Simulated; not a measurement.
# Scatterers in a linear Tc chain, part 2 of 4

Which defect blocks the current most, and in which spin?

DFT PBE, plane waves, PAW; relaxation of a chain's period (the session's first sound run).

So far. Step 2 (Relaxing the period): The cell's length comes to 2.169 Å with no moment. That is -21 % against the start, more than a small adjustment.

## (3) The wire at its relaxed period

This step: DFT PBE, plane waves, PAW; channels and complex bands of a perfect chain.

At the relaxed period the Bloch states of the perfect chain are found at each energy: those that move forward count the open channels, and those that decay describe how a disturbance dies away inside the wire itself. An energy step of 0.035 eV is under the 0.039 eV that the program asks for its thermal average at 300 K.

input.yaml

```yaml
crystal:
  lattice:
    - [7.5, 0.0, 0.0]
    - [0.0, 7.5, 0.0]
    - [0.0, 0.0, 2.1685796436]
  atoms:
    - { symbol: Tc, position: [0.5, 0.5, 0.0] }
kpoints:
  mp_grid: { grid: [1, 1, 37] }
scf:
  occupations: { method: fermi_dirac, width: 0.05 }
hamiltonian:
  xc: pbe
output:
  transmission:
    e_range: [-2, 2]
    de: 0.035
    kmesh: [1, 1]
    reduced_basis: true
    leads: [[0, 0]]
```

Run with:

```sh
$ dft run input.yaml --threads 4 --pin off --max-ram 8192MiB --backend cpu --events-out ev --progress --plain --runs-dir out
```

Numbers of over 12 decimals in the logs are rounded to 6 here.

The log of the run:

```text
[...]
Crystal: 1 atoms, lattice volume = 121.983 Å³
Basis set: ecut = 500 eV, 3055 PW (Γ)
Bands: 12, of which v1, the nominal top of the filled ones, is band 8 counted from 1 (7 counted from 0)
Symmetry: 16 space group operations
[...]
k-points: 19 of 37
[...]
SCF iter   1: F=—  HF=-5394.716613 eV  |F-HF|=—  |Δ(HF+E_count)|=         —  Δρ=3.47e-2  dr2=3.22e0  ethr=3.10e-3  ⟨swp⟩=6.4  Hψ=1413  notcnv=0
[...]
SCF iter   7: F=-5393.765598 eV  HF=-5393.765598 eV  |F-HF|=2.54e-8  |Δ(HF+E_count)|=   1.69e-8  Δρ=5.17e-6  dr2=1.44e-8  ethr=6.67e-10  ⟨swp⟩=5.0  Hψ=974  notcnv=0
SCF 1 converged in 7 iterations: F = -5393.765598 eV  dr2 = 1.44e-8
[...]
transmission: 3 of 18 steps passed
transmission: 6 of 18 steps passed
[...]
transmission: 18 of 18 steps passed
SCF converged after 7 iterations
Free energy (F): -5393.765598 eV
[...]
Internal energy: -5393.753084 eV  (E = F + TS)
E sigma→0 (E₀):  -5393.759341 eV
Entropy (-TS):   -0.012514 eV (-12.514 meV/atom)
Fermi energy:    -1.571271 eV
[...]
--- Band table (eV; the first three rows and the last of 19) ---
  k-point 0: bands = [... 4 lower, -6.9420, -3.0420, -2.9385, -2.9257, 0.9439, 0.9439, 2.4224, 2.4224]
  k-point 1: bands = [... 4 lower, -6.8671, -3.0196, -2.9257, -2.9130, 0.8763, 0.8763, 2.4248, 2.4248]
  k-point 2: bands = [... 4 lower, -6.6445, -2.9522, -2.8875, -2.8750, 0.6716, 0.6716, 2.4460, 2.4460]
  k-point 18: bands = [... 4 lower, -5.7364, -5.7364, -0.7759, -0.7749, 1.2025, 5.0674, 8.9094, 8.9094]
--- Transmission ---
  basis      : 593 plane waves across, 3 finite elements along
  points     : 1, standing for a mesh of 1 x 1
  filling    : by the input's occupations and mesh, since the crystals that have channels conduct as metals do. If one of these is a semiconductor, that mesh has misplaced its level
  energies   : 115 from -2.000000 to 1.990000 eV about the Fermi level, 0.035000 eV apart; the leads are filled to 0.000000 eV, and channels, transmission and decay are at -0.005000 eV
  crystal 0  : Tc1, at the sites [0, 0], period 2.1686 Å: whole cells are its period
    offset         : up to 0.0000 Å between an atom of the period and one for which it stands
    filled         : 21.0 meV under the level at which it is neutral
    channels       : 6.000000e0 a spin
    conductance    : 8.2646e14 S/m² at 300 K; may be off by some 0.0 % by where its bands' edges are placed, 0.0 % from the distance to neutral
```

Run time: 11 s. Hardware: 4 threads of Arm Neoverse V1, shared host; peak memory 0.46 GiB.

The column dr2 measures how far the density is from self-consistency, as an energy; F and HF (Harris–Foulkes) agree once it is small.

This step gave:

```
energy at zero smearing                                  : -5393.7593 eV
channels at the energy nearest the Fermi level, one spin : 6
conductance of the lead as this run defines it           : 6.000 G₀
band gap                                                 : 0 eV
```

Table of open channels of the lead, one spin by energy, zero at the Fermi level:

energy (eV), open channels of the lead, one spin and a bar from the least value:
```
   -2.000       3.00 
   -1.895       3.00 
   -1.790       3.00 
   -1.685       3.00 
   -1.615       3.00 
   -1.510       3.00 
   -1.405       4.00 ##########
   -1.300       6.00 ##############################
   -1.195       6.00 ##############################
   -1.090       6.00 ##############################
   -0.985       6.00 ##############################
   -0.915       6.00 ##############################
   -0.810       6.00 ##############################
   -0.705       6.00 ##############################
   -0.600       6.00 ##############################
   -0.495       6.00 ##############################
   -0.390       6.00 ##############################
   -0.285       6.00 ##############################
   -0.215       6.00 ##############################
   -0.110       6.00 ##############################
   -0.005       6.00 ##############################
    0.100       6.00 ##############################
    0.205       6.00 ##############################
    0.310       6.00 ##############################
    0.415       6.00 ##############################
    0.485       6.00 ##############################
    0.590       6.00 ##############################
    0.695       6.00 ##############################
    0.800       6.00 ##############################
    0.905       4.00 ##########
    1.010       4.00 ##########
    1.115       4.00 ##########
    1.185       4.00 ##########
    1.290       4.00 ##########
    1.395       4.00 ##########
    1.500       4.00 ##########
    1.605       4.00 ##########
    1.710       4.00 ##########
    1.815       4.00 ##########
    1.885       4.00 ##########
```

The slowest values at each energy, most degenerate partners merged, listed up to 1.5 1/Å. The Im kz of the slowest decaying states by energy, zero at the Fermi level:

| energy (eV) | decay 1 (Å⁻¹) | decay 2 (Å⁻¹) | decay 3 (Å⁻¹) | decay 4 (Å⁻¹) |
| --- | --- | --- | --- | --- |
| -2.000 | 0.384 | 0.536 | 0.542 | 1.24 |
| -1.790 | 0.297 | 0.441 | 0.449 | 1.21 |
| -1.615 | 0.199 | 0.340 | 0.350 | 1.20 |
| -1.405 | 0.134 | 0.156 | 1.17 | 1.26 |
| -1.195 | 1.15 | 1.24 | 1.37 | - |
| -0.985 | 1.12 | 1.21 | 1.35 | - |
| -0.810 | 1.10 | 1.19 | 1.33 | 1.50 |
| -0.600 | 1.08 | 1.17 | 1.31 | 1.48 |
| -0.390 | 1.05 | 1.15 | 1.29 | 1.46 |
| -0.215 | 1.03 | 1.13 | 1.27 | 1.45 |
| -0.005 | 0.999 | 1.10 | 1.25 | 1.43 |
| 0.205 | 0.971 | 1.07 | 1.22 | 1.41 |
| 0.415 | 0.941 | 1.05 | 1.20 | 1.39 |
| 0.590 | 0.916 | 1.03 | 1.18 | 1.37 |
| 0.800 | 0.884 | 0.998 | 1.16 | 1.35 |
| 1.010 | 0.250 | 0.250 | 0.852 | 0.969 |
| 1.185 | 0.333 | 0.333 | 0.823 | 0.945 |
| 1.395 | 0.405 | 0.405 | 0.788 | 0.915 |
| 1.605 | 0.461 | 0.462 | 0.751 | 0.884 |
| 1.815 | 0.508 | 0.508 | 0.712 | 0.851 |

By hand: the program gives 8.2646 × 10^14 S/m² over the cell's cross-section of 56.25 Å² = 5.625 × 10^-19 m², so one cell conducts 4.649 × 10^-4 S. Divided by G0 = 2e²/h = 7.748 × 10^-5 S this is 6.00 G0, a resistance of 2.15 kΩ.

At the computed energy nearest the Fermi level there are 6 channels a spin, and the thermal average gives 6.00 G₀.

## (4) Relaxation of the scattering region

This step: DFT PBE, plane waves, PAW; relaxation of a junction in a chain, ends held.

System of this step: linear Tc chain, Li placed at the side, top site. The cell holds 13 atoms: 12 Tc and 1 Li. Cell: a = 7.500 Å, b = 7.500 Å, c = 26.023 Å, α = 90.0°, β = 90.0°, γ = 90.0°. Regions: held atoms, 7 atoms (7 Tc); free atoms, 6 atoms (5 Tc and 1 Li). Vacuum lies along a and b. The structure's axis is c.

6 atoms at the defect are free to relax, while 7 stay where the perfect chain has them, so that the ends still repeat as a lead.

input.yaml

```yaml
crystal:
  lattice:
    - [7.5, 0.0, 0.0]
    - [0.0, 7.5, 0.0]
    - [0.0, 0.0, 26.0229557235]
  atoms:
    - { symbol: Tc, position: [0.5, 0.5, 0.0] }
    - { symbol: Tc, position: [0.5, 0.5, 0.083333333] }
    - { symbol: Tc, position: [0.5, 0.5, 0.166666667] }
    - { symbol: Tc, position: [0.5, 0.5, 0.25] }
    - { symbol: Tc, position: [0.5, 0.5, 0.333333333] }
    - { symbol: Tc, position: [0.5, 0.5, 0.416666667] }
    - { symbol: Tc, position: [0.5, 0.5, 0.5] }
    - { symbol: Tc, position: [0.5, 0.5, 0.583333333] }
    - { symbol: Tc, position: [0.5, 0.5, 0.666666667] }
    - { symbol: Tc, position: [0.5, 0.5, 0.75] }
    - { symbol: Tc, position: [0.5, 0.5, 0.833333333] }
    - { symbol: Tc, position: [0.5, 0.5, 0.916666667] }
    - { symbol: Li, position: [0.5, 0.855666667, 0.5] }
kpoints:
  mp_grid: { grid: [1, 1, 3] }
scf:
  occupations: { method: fermi_dirac, width: 0.05 }
hamiltonian:
  xc: pbe
relax:
  constraints: [{ sites: [0, 1, 2, 3, 9, 10, 11] }]
  f_tol: 0.03
  max_steps: 40
```

The log of the run:

```text
[...]
Crystal: 13 atoms, lattice volume = 1463.791 Å³
Basis set: ecut = 500 eV, 37295 PW (Γ), exchange–correlation on 120×120×384 points (8 copies of the dense FFT grid, shifted against one another)
Bands: 110, of which v1, the nominal top of the filled ones, is band 92 counted from 1 (91 counted from 0)
Symmetry: 4 space group operations
[...]
k-points: 2 of 3
[...]
SCF iter   1: F=—  HF=-64943.897804 eV  |F-HF|=—  |Δ(HF+E_count)|=         —  Δρ=3.65e-2  dr2=4.77e1  ethr=3.10e-3  ⟨swp⟩=5.5  Hψ=810  notcnv=0
[...]
SCF iter   8: F=-64930.559978 eV  HF=-64930.559987 eV  |F-HF|=8.26e-6  |Δ(HF+E_count)|=   7.05e-7  Δρ=2.10e-5  dr2=1.11e-5  ethr=1.23e-8  ⟨swp⟩=5.0  Hψ=720  notcnv=0
SCF 1 converged in 8 iterations: F = -64930.559978 eV  dr2 = 1.11e-5
[...]
relax step   1: F+E_penalty+E_count = -64930.55997828 eV  Δ(F+E_penalty+E_count) = +0.000e0 eV  max|allowed force component| = 4.083e-1 eV/Å  Δτ_max = 0.0000 Å  (8 SCF iters, dr2 threshold 2.25e-5 eV, accepted)
[...]
SCF iter   6: F=-64930.669559 eV  HF=-64930.669559 eV  |F-HF|=3.68e-7  |Δ(HF+E_count)|=   1.48e-6  Δρ=6.59e-6  dr2=9.01e-7  ethr=7.38e-10  ⟨swp⟩=4.0  Hψ=667  notcnv=0
SCF 2 converged in 6 iterations: F = -64930.669559 eV  dr2 = 9.01e-7
relax step   2: F+E_penalty+E_count = -64930.66955886 eV  Δ(F+E_penalty+E_count) = -1.096e-1 eV  max|allowed force component| = 5.074e-1 eV/Å  Δτ_max = 0.1911 Å  (6 SCF iters, dr2 threshold 1.04e-5 eV, accepted)
[...]
SCF iter   6: F=-64930.823479 eV  HF=-64930.823480 eV  |F-HF|=8.74e-7  |Δ(HF+E_count)|=   4.73e-6  Δρ=1.03e-5  dr2=2.23e-6  ethr=8.88e-10  ⟨swp⟩=4.5  Hψ=683  notcnv=0
SCF 3 converged in 6 iterations: F = -64930.823479 eV  dr2 = 2.23e-6
relax step   3: F+E_penalty+E_count = -64930.82347927 eV  Δ(F+E_penalty+E_count) = -1.539e-1 eV  max|allowed force component| = 5.985e-1 eV/Å  Δτ_max = 0.1860 Å  (6 SCF iters, dr2 threshold 1.61e-5 eV, accepted)
[... from here on, the SCF cycles and remarks between the steps are left out ...]
relax step   4: F+E_penalty+E_count = -64930.99529585 eV  Δ(F+E_penalty+E_count) = -1.718e-1 eV  max|allowed force component| = 5.137e-1 eV/Å  Δτ_max = 0.1515 Å  (5 SCF iters, dr2 threshold 1.00e-4 eV, accepted)
relax step   5: F+E_penalty+E_count = -64931.21917235 eV  Δ(F+E_penalty+E_count) = -2.239e-1 eV  max|allowed force component| = 5.749e-1 eV/Å  Δτ_max = 0.1914 Å  (6 SCF iters, dr2 threshold 1.00e-4 eV, accepted)
relax step   6: F+E_penalty+E_count = -64931.37375643 eV  Δ(F+E_penalty+E_count) = -1.546e-1 eV  max|allowed force component| = 2.867e-1 eV/Å  Δτ_max = 0.1975 Å  (7 SCF iters, dr2 threshold 1.00e-4 eV, accepted)
relax step   7: F+E_penalty+E_count = -64931.42218941 eV  Δ(F+E_penalty+E_count) = -4.843e-2 eV  max|allowed force component| = 6.653e-1 eV/Å  Δτ_max = 0.1949 Å  (8 SCF iters, dr2 threshold 2.04e-5 eV, accepted)
relax step   8: F+E_penalty+E_count = -64931.59140147 eV  Δ(F+E_penalty+E_count) = -1.692e-1 eV  max|allowed force component| = 7.030e-1 eV/Å  Δτ_max = 0.1953 Å  (7 SCF iters, dr2 threshold 1.00e-4 eV, accepted)
relax step   9: F+E_penalty+E_count = -64931.41658786 eV  Δ(F+E_penalty+E_count) = +1.748e-1 eV  max|allowed force component| = 9.535e-1 eV/Å  Δτ_max = 0.1978 Å  (7 SCF iters, dr2 threshold 1.00e-4 eV, rejected (line search))
relax step  10: F+E_penalty+E_count = -64931.66596741 eV  Δ(F+E_penalty+E_count) = -7.457e-2 eV  max|allowed force component| = 2.246e-1 eV/Å  Δτ_max = 0.0960 Å  (10 SCF iters, accepted)
relax step  11: F+E_penalty+E_count = -64931.66991129 eV  Δ(F+E_penalty+E_count) = -3.944e-3 eV  max|allowed force component| = 1.625e-1 eV/Å  Δτ_max = 0.0492 Å  (7 SCF iters, dr2 threshold 5.15e-6 eV, accepted)
relax step  12: F+E_penalty+E_count = -64931.67358712 eV  Δ(F+E_penalty+E_count) = -3.676e-3 eV  max|allowed force component| = 3.815e-2 eV/Å  Δτ_max = 0.0372 Å  (7 SCF iters, dr2 threshold 2.70e-6 eV, accepted)
SCF iter   1: F=—  HF=-64931.677722 eV  |F-HF|=—  |Δ(HF+E_count)|=         —  Δρ=1.70e-3  dr2=1.93e-1  ethr=1.06e-3  ⟨swp⟩=2.5  Hψ=306  notcnv=0
[...]
SCF iter   9: F=-64931.674367 eV  HF=-64931.674367 eV  |F-HF|=8.31e-8  |Δ(HF+E_count)|=   1.28e-8  Δρ=1.12e-6  dr2=8.92e-8  ethr=5.46e-11  ⟨swp⟩=4.0  Hψ=686  notcnv=0
SCF 13 converged in 9 iterations: F = -64931.674367 eV  dr2 = 8.92e-8
relax step  13: F+E_penalty+E_count = -64931.67436685 eV  Δ(F+E_penalty+E_count) = -7.797e-4 eV  max|allowed force component| = 2.789e-2 eV/Å  Δτ_max = 0.0320 Å  (9 SCF iters, accepted)
SCF converged after 9 iterations
Free energy (F): -64931.674367 eV
[...]
Internal energy: -64931.423900 eV  (E = F + TS)
E sigma→0 (E₀):  -64931.549133 eV
Entropy (-TS):   -0.250467 eV (-19.267 meV/atom)
Fermi energy:    -1.213175 eV
[...]
--- Forces (eV/Å), atoms counted from 1 ---
  atom   1  Tc     0.00000000    -0.07309369     0.00000000
  atom   2  Tc     0.00000000     0.14344778    -0.70203668
  atom   3  Tc     0.00000000     0.06314592     2.75518030
  atom   4  Tc     0.00000000    -0.17671248    -0.83239446
  atom   5  Tc    -0.00000000     0.01857666    -0.02789013
  atom   6  Tc     0.00000000    -0.02070913     0.01508169
  atom   7  Tc     0.00000000     0.01864521     0.00000000
  atom   8  Tc     0.00000000    -0.02070913    -0.01508169
  atom   9  Tc    -0.00000000     0.01857666     0.02789013
  atom  10  Tc     0.00000000    -0.17671248     0.83239446
  atom  11  Tc     0.00000000     0.06314592    -2.75518030
  atom  12  Tc     0.00000000     0.14344778     0.70203668
  atom  13  Li     0.00000000    -0.00107986     0.00000000
  max |Σ_I F_I| component: 3.09e-5 eV/Å
--- Relaxed structure (13 steps of the walk, 12 accepted, 0 SCFs on fresh bases) ---
  F+E_penalty+E_count = -64931.67436685 eV   max|allowed force component| = 2.789e-2 eV/Å
  atoms:
    - { symbol: Tc, position: [0.5, 0.5, 0.0] }
    - { symbol: Tc, position: [0.5, 0.5, 0.083333] }
    - { symbol: Tc, position: [0.5, 0.5, 0.166666667] }
    - { symbol: Tc, position: [0.5, 0.5, 0.25] }
    - { symbol: Tc, position: [0.5, 0.625255, 0.341684] }
    - { symbol: Tc, position: [0.5, 0.502910, 0.412505] }
    - { symbol: Tc, position: [0.5, 0.425705, 0.5] }
    - { symbol: Tc, position: [0.5, 0.502910, 0.587495] }
    - { symbol: Tc, position: [0.5, 0.625255, 0.658316] }
    - { symbol: Tc, position: [0.5, 0.5, 0.75] }
    - { symbol: Tc, position: [0.5, 0.5, 0.833333333] }
    - { symbol: Tc, position: [0.5, 0.5, 0.916666667] }
    - { symbol: Li, position: [0.5, 0.765007, 0.5] }
```

The job ended after 2.1 min (4 threads; peak memory 2.1 GiB; 8.2 min of CPU time).

The steps of the relaxation:

| step | energy less that of the first step (eV) | largest force component (eV/Å) |
| --- | --- | --- |
| 1 | 0.0000 | 0.4083 |
| 2 | -0.1096 | 0.5074 |
| 3 | -0.2635 | 0.5985 |
| 4 | -0.4353 | 0.5137 |
| 5 | -0.6592 | 0.5749 |
| 6 | -0.8138 | 0.2867 |
| 7 | -0.8622 | 0.6653 |
| 8 | -1.0314 | 0.7030 |
| 9 | -0.8566 | 0.9535 |
| 10 | -1.1060 | 0.2246 |
| 11 | -1.1099 | 0.1625 |
| 12 | -1.1136 | 0.0382 |
| 13 | -1.1144 | 0.0279 |

Relaxation step 9 was tried and not accepted.

Forces are held to the 4 operations that the run works with; a distortion that breaks them can't arise in this run.

The atoms that moved most (Å):

| atom | dx | dy | dz | length |
| --- | --- | --- | --- | --- |
| Tc5 | 0.000 | 0.939 | 0.217 | 0.964 |
| Tc9 | 0.000 | 0.939 | -0.217 | 0.964 |
| Li13 | 0.000 | -0.680 | 0.000 | 0.680 |
| Tc7 | 0.000 | -0.557 | 0.000 | 0.557 |
| Tc6 | 0.000 | 0.022 | -0.108 | 0.110 |
| Tc8 | 0.000 | 0.022 | 0.108 | 0.110 |

Numbers from this step:

| Quantity | Value |
| --- | --- |
| energy at zero smearing | -64931.5491 eV |

The largest force component on a free atom ends at 0.028 eV/Å, under the limit of 0.03. Li ends nearest to Tc at 2.54 Å, Tc at 3.01 Å and Tc at 3.01 Å. 3 atoms of the wire itself, hydrogen apart, moved by over 0.45 Å, up to 0.96 Å.

[end of part 2 of 4]

[Logs are printed without paths, hosts, clocks, repeated set-up lines and the standing remarks that a program may print on its own settings, such as how far it seeks lower states.]

[Hosts, paths, dates, database ids (printed as entryN), source tags and the programs' standing remarks are cut or masked in the printed files.]
